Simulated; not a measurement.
# Collinear magnetic orders of 1 ML Ni on Rh(111), fcc site, 1 substrate layers, part 2 of 2

Does 1 ML Ni on Rh(111), fcc site, 1 substrate layers prefer parallel or opposed moments?

Plane-wave spin-polarised DFT; first run at PBEsol; each input names its own settings.

So far: Starting point; Coarse relaxation; Relaxing the structure.

## (4) Start 1: ferro +

Level of this step: PBEsol; plane-wave spin-polarised DFT, collinear, PAW, self-consistent single point; PAW set soft_1.

The first start has every moment pointing the same way.

Input file input.yaml:

```yaml
crystal:
  lattice:
    - [2.68396507, 2.9e-07, 0.0]
    - [-1.34198279, 2.32438179, 0.0]
    - [0.0, 0.0, 16.065287]
  atoms:
    - { symbol: Rh, position: [0.0, 0.0, 0.43958749] }
    - { symbol: Ni, position: [0.66666667, 0.33333333, 0.56041251], spin: 1.0 }
magnetization:
  spin_polarized: true
kpoints:
  mp_grid: { grid: [20, 20, 1] }
hamiltonian:
  xc: pbesol
  pseudopotentials: { kind: paw, paw: { folder: soft_1 }, xc_functional: pbe }
scf:
  occupations: { method: fermi_dirac, width: 0.1 }
  lower_state_search: "off"
checkpoint:
  write: ground.run
  compress: false
  write_wavefunctions: false
  write_every: 100000
```

On the command line:

```bash
> dft run input.yaml --threads 4 --pin off --max-ram 8192MiB --backend cpu --events-out ev --progress --plain --runs-dir out
```

Numbers of over 12 decimals in the logs are rounded to 6 here.

What it wrote:

```text
[...]
Crystal: 2 atoms, lattice volume = 100.224 Å³
Basis set: ecut = 420 eV, 1991 PW (Γ)
Bands: 22, of which v1, the nominal top of the filled ones, is band 18 counted from 1 (17 counted from 0)
Symmetry: 6 space group operations
[...]
k-points: 44 of 400 (time reversal used)
[...]
Starting moments: Σ|m| = 1 μB on 1 of 2 sites
[...]
SCF iter   1: F=—  HF=-12144.856939 eV  |F-HF|=—  |Δ(HF+E_count)|=         —  Δρ=1.15e-1 (↑4.78e-2 ↓1.15e-1)  dr2=4.41e1  dr2_m=1.48e0  M=0.192 μB ∫|m|=0.217 μB  β_m=0.30  ethr=3.10e-3  ⟨swp⟩=7.6  Hψ=10392  notcnv=0
[...]
SCF iter  23: F=-12141.850483 eV  HF=-12141.850483 eV  |F-HF|=1.15e-10  |Δ(HF+E_count)|=   1.39e-8  Δρ=2.11e-6 (↑1.11e-6 ↓2.11e-6)  dr2=4.85e-9  dr2_m=1.96e-9  M=1.585 μB ∫|m|=1.691 μB  ethr=2.45e-10  ⟨swp⟩=2.0  Hψ=3841  notcnv=0
SCF 1 converged in 23 iterations: F = -12141.850483 eV  dr2 = 4.85e-9
[...]
SCF converged after 23 iterations
Magnetization: 1.5851 μB (18.2925 up, 16.7075 down)
Absolute magnetization: 1.6920 μB (∫|ρ↑−ρ↓|, with the PAW one-centre terms)
[...]
Per-site moments (μB) at R_I (Å): [(0.637038, 1.024550), (0.940269, 1.024550)]
Free energy (F): -12141.850483 eV
[...]
Internal energy: -12141.728318 eV  (E = F + TS)
E sigma→0 (E₀):  -12141.789401 eV
Entropy (-TS):   -0.122165 eV (-61.082 meV/atom)
Fermi energy:    1.177634 eV
[...]
```

Run time: 10 s. Hardware: 4 threads of Arm Neoverse V1, shared host; peak memory 0.5 GiB.

Reading the cycles: dr2 is the Hartree energy of the density residual (eV), the measure of convergence; HF is the Harris–Foulkes estimate of the energy, which meets the free energy F at convergence.

Site moment by atom:

| atom | site moment (μB) |
| --- | --- |
| Rh1 | 0.637 |
| Ni2 | 0.940 |

The run ends ferromagnetic, with moments up to 0.940 μB.

## (5) Start 2: antiferro q=(0,1/2,0) +−

Wavevectors q are in fractions of the reciprocal vectors of the first cell as typed.

Opposed moments come next; the k mesh has the same density, so that energies compare.

The cell is doubled to 4 atoms to hold this order.

input.yaml, the sections that differ from step 4:

```yaml
crystal:
  lattice:
    - [2.68396507, 2.9e-07, 0.0]
    - [-2.68396558, 4.64876358, 0.0]
    - [0.0, 0.0, 16.065287]
  atoms:
    - { symbol: Rh, position: [0.0, 0.0, 0.43958749] }
    - { symbol: Rh, position: [0.0, 0.5, 0.43958749] }
    - { symbol: Ni, position: [0.66666667, 0.166666665, 0.56041251], spin: 1.0 }
    - { symbol: Ni, position: [0.66666667, 0.666666665, 0.56041251], spin: -1.0 }
kpoints:
  mp_grid: { grid: [20, 10, 1] }
output:
  write_density: true
  write_potential: true
  elf: true
  volumetric_format: npy
# magnetization, hamiltonian, scf, checkpoint: as in step 4
```

What it wrote:

```text
[...]
Crystal: 4 atoms, lattice volume = 200.449 Å³
Basis set: ecut = 420 eV, 3915 PW (Γ)
Bands: 44, of which v1, the nominal top of the filled ones, is band 35 counted from 1 (34 counted from 0)
Symmetry: 2 space group operations
[...]
k-points: 61 of 200 (time reversal used)
[...]
Starting moments: Σ|m| = 2 μB on 2 of 4 sites
Starting magnetic order: antiferromagnet; a translation exchanges its spin sublattices: spin-degenerate at every k-point
[...]
SCF iter   1: F=—  HF=-24289.726505 eV  |F-HF|=—  |Δ(HF+E_count)|=         —  Δρ=8.79e-2 (↑8.79e-2 ↓8.79e-2)  dr2=8.77e1  dr2_m=2.96e0  M=0.000 μB ∫|m|=0.316 μB  β_m=0.30  ethr=3.10e-3  ⟨swp⟩=9.9  Hψ=13508  notcnv=0  defer=18
[...]
SCF iter  22: F=-24283.565304 eV  HF=-24283.565304 eV  |F-HF|=6.77e-10  |Δ(HF+E_count)|=   8.35e-9  Δρ=6.08e-7 (↑6.04e-7 ↓6.08e-7)  dr2=8.39e-10  dr2_m=3.00e-10  M=0.000 μB ∫|m|=0.680 μB  ethr=4.64e-12  ⟨swp⟩=2.1  Hψ=9111  notcnv=0
SCF 1 converged in 22 iterations: F = -24283.565304 eV  dr2 = 8.39e-10
[...]
WARN: The output density's exchange-correlation potential varies sharply where the density is thin. Do not read a vacuum level from v_tot or v_xc, or from such a field of the output density. On a cell that repeats whose density bears no net charge and no dipole along the vacuum's axis use v_es (v_loc + v_h of the components); under efield.dipole_correction with no amplitude use v_es + v_field, which holds any externa [...]
SCF converged after 22 iterations
Magnetization: 0.0000 μB (35.0000 up, 35.0000 down)
Absolute magnetization: 0.6918 μB (∫|ρ↑−ρ↓|, with the PAW one-centre terms)
[...]
Per-site moments (μB) at R_I (Å): [(0.0044921, 1.024550), (-0.0044921, 1.024550), (0.270590, 1.024550), (-0.270590, 1.024550)]
Free energy (F): -24283.565304 eV
[...]
Internal energy: -24283.208729 eV  (E = F + TS)
E sigma→0 (E₀):  -24283.387017 eV
Entropy (-TS):   -0.356575 eV (-89.144 meV/atom)
Fermi energy:    1.120698 eV
[...]
--- Band table (eV; the first three rows and the last of 122) ---
  k-point 0 ↑: bands = [... 31 lower, 0.4103, 0.5780, 0.9125, 1.1441, 1.3776, 1.3983, 2.2100, 2.4249, ... 5 higher]
  k-point 1 ↑: bands = [... 31 lower, 0.4750, 0.5694, 0.8637, 1.1493, 1.1609, 1.3981, 2.1074, 2.5207, ... 5 higher]
  k-point 2 ↑: bands = [... 31 lower, 0.4018, 0.6071, 0.7428, 0.9516, 1.1855, 1.3955, 1.6016, 1.8291, ... 5 higher]
  k-point 60 ↓: bands = [... 31 lower, 0.7087, 0.7788, 0.8005, 1.1341, 1.3081, 3.4324, 3.4901, 5.8433, ... 5 higher]
```

Run time: 30 s. Hardware: 4 threads; peak memory 1.2 GiB.

Site moment by atom:

| atom | site moment (μB) |
| --- | --- |
| Rh1 | 0.004 |
| Rh2 | -0.004 |
| Ni3 | 0.271 |
| Ni4 | -0.271 |

The run ends antiferromagnetic, with moments up to 0.271 μB, 33.9 meV an atom above the first run in free energy.

## (6) Energies of the orders

Lowest of the starts tried; no proof of the ground state. Ranking, by row:

| typed order | final state | order kept | energy over the lowest (meV an atom) | energy (meV a magnetic atom) | largest moment (μB) | net moment (μB a cell) | atoms |
| --- | --- | --- | --- | --- | --- | --- | --- |
| ferro + | ferromagnetic | yes | 0 | 0 | 0.94 | 1.585 | 2 |
| antiferro q=(0,1/2,0) +- | antiferromagnetic | yes | 33.91 | 67.83 | 0.271 | 0 | 4 |

## (7) What came out

| Item | Value |
| --- | --- |
| lowest state found | ferromagnetic (typed ferro +) |
| largest site moment in that state | 0.940 μB |
| net moment a cell in that state | 1.59 μB |
| next state | antiferromagnetic, 67.8 meV a magnetic atom higher |

What this shows: Of the runs that finished, the ferromagnetic state from the start «ferro +» lies lowest, with moments up to 0.940 μB, 68 meV a magnetic atom below the next, an antiferromagnetic state. These are free energies at a smearing of 0.1 eV.

**Limits.** Only free energies at a smearing of 0.1 eV are compared; with states at the Fermi level the differences shift at zero width. Only the starts of this study were tried; further patterns, canted and longer-period orders are not in the ranking. The self-consistent state leaves out spin–orbit coupling, though moments sit on 4d or 5d atoms. The program's own search for lower states was off in the run that this rests on.

[Logs and program files are shortened in this print: banners, set-up blocks, solver, clock and traceback lines can be left out without a mark of their own.]

[Logs are printed without paths, hosts, clocks, repeated set-up lines and the standing remarks that a program may print on its own settings, such as how far it seeks lower states.]

[Hosts, paths, dates, database ids (printed as entryN), source tags and the programs' standing remarks are cut or masked in the printed files.]

[Where a cell is said to come from a database of computed structures, the database is the Materials Project.]
